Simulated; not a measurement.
Consider (NaCl)1(CaS)2 [001] superlattice, started as rocksalt type, space group I4/mmm.

```xyz
6
Lattice="2.7675 2.7675 0.0000 -2.7675 2.7675 0.0000 2.7675 0.0000 8.3286" Properties=species:S:1:pos:R:3 pbc="T T T"
Ca    0.0000    2.7675    2.8028
Ca    2.7675    2.7675    5.5258
Cl    0.0000    2.7675    0.0000
Na    0.0000    0.0000    0.0000
S     2.7675    2.7675    2.7597
S     0.0000    2.7675    5.5689
```

Computed with an electronic-structure code: DFT LDA, scalar-relativistic, plane waves, PAW. Run with cutoff 420 eV, 8×8×8 k-mesh, fixed occupations. The starting cell was built on a prototype and not taken from a measurement, so the phase need not exist.

Predict the high-frequency dielectric tensor.

With one main axis (tetragonal system), two principal values must be equal and the third, along that axis, is free. The principal values of the high-frequency dielectric tensor are 4.02, 4.55 and 4.55.

High-frequency dielectric tensor:

```
4.55 0.00 0.00
0.00 4.55 0.00
0.00 0.00 4.02
```

The run (DFPT phonons and Raman tensors, LDA, NaCa2S2Cl, 6 atoms, k-mesh 8×8×8, cutoff 420 eV) took 28 min on 4 threads of Arm Neoverse V1, shared host.

[Logs are printed without paths, hosts, clocks, repeated set-up lines and the standing remarks that a program may print on its own settings, such as how far it seeks lower states.]

[Hosts, paths, dates, database ids (printed as entryN), source tags and the programs' standing remarks are cut or masked in the printed files.]
